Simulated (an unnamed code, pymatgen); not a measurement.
**What does AlSn3B4 look like in a diffractometer?**

Space group P-43m (no. 215), a = 5.2184 Å.

```csv
site,atom,x,y,z
3c,Sn,0,1/2,1/2
1a,Al,0,0,0
4e,B,0.2439,0.2439,0.2439
```

A made-up structure: cell and coordinates come from a r2SCAN relaxation of a made-up starting structure.

Give the powder pattern for neutrons of λ = 1.594 Å (absorption by B left out), 2θ from 5° to 115° (lines of intensity 2 or more; no thermal factor).

```tsv
2θ (°)	d (Å)	I	hkl
30.678	3.0129	83.5	111
39.938	2.3338	2.1	210
51.186	1.8450	100.0	220
60.867	1.5734	75.9	311
75.311	1.3046	28.3	400
83.476	1.1972	50.5	331
96.871	1.0652	89.6	422
102.294	1.0234	2.1	431, 510
105.045	1.0043	57.8	511, 333
110.664	0.9690	2.2	520, 432
```

The strongest lines are 220 at 51.19°, 422 at 96.87° and 111 at 30.68°. Calculated with pymatgen: kinematic powder neutron diffraction, constant wavelength, bound coherent scattering lengths of natural elements, Lorentz factor 1/(sin² θ cos θ), nuclear scattering alone.

Intensity goes as |F|² × multiplicity × Lorentz factor, with F = Σ b exp(−B s²) × Σ exp 2πi(hx + ky + lz) over the elements, s = sin θ/λ (b in fm):

| hkl | s (Å⁻¹) | Sn: b·T × phase sum | Al: b·T × phase sum | B: b·T × phase sum | abs F | m | L | I |
| --- | --- | --- | --- | --- | --- | --- | --- | --- |
| 220 | 0.271 | 6.22 × (3.00) | 3.45 × (1.00) | 5.30 × (3.98) | 43.2 | 12 | 5.9 | 100.0 |
| 311 | 0.318 | 6.22 × (3.00) | 3.45 × (1.00) | 5.30 × (0.00+3.97i) | 30.5 | 24 | 4.5 | 75.9 |
| 210 | 0.214 | 6.22 × (-1.00) | 3.45 × (1.00) | 5.30 × (-0.15) | 3.6 | 24 | 9.1 | 2.1 |

For 220, |F| is 100 % of what all atoms in phase would give; for 210 it is 8 %.

Run times and hardware (AlSn3B4), all on 4 threads of Arm Neoverse V2, shared host:

| program | run | level | atoms | k-mesh | cutoff | wall time |
| --- | --- | --- | --- | --- | --- | --- |
| pymatgen | neutron powder pattern | – | – | – | – | 1.2 s |
| unnamed code | cell relaxation | r2SCAN | 8 | 6×6×6 | 500 eV | 41 s |

[Logs are printed without paths, hosts, clocks, repeated set-up lines and the standing remarks that a program may print on its own settings, such as how far it seeks lower states.]

[A formula made up here can match a known compound.]
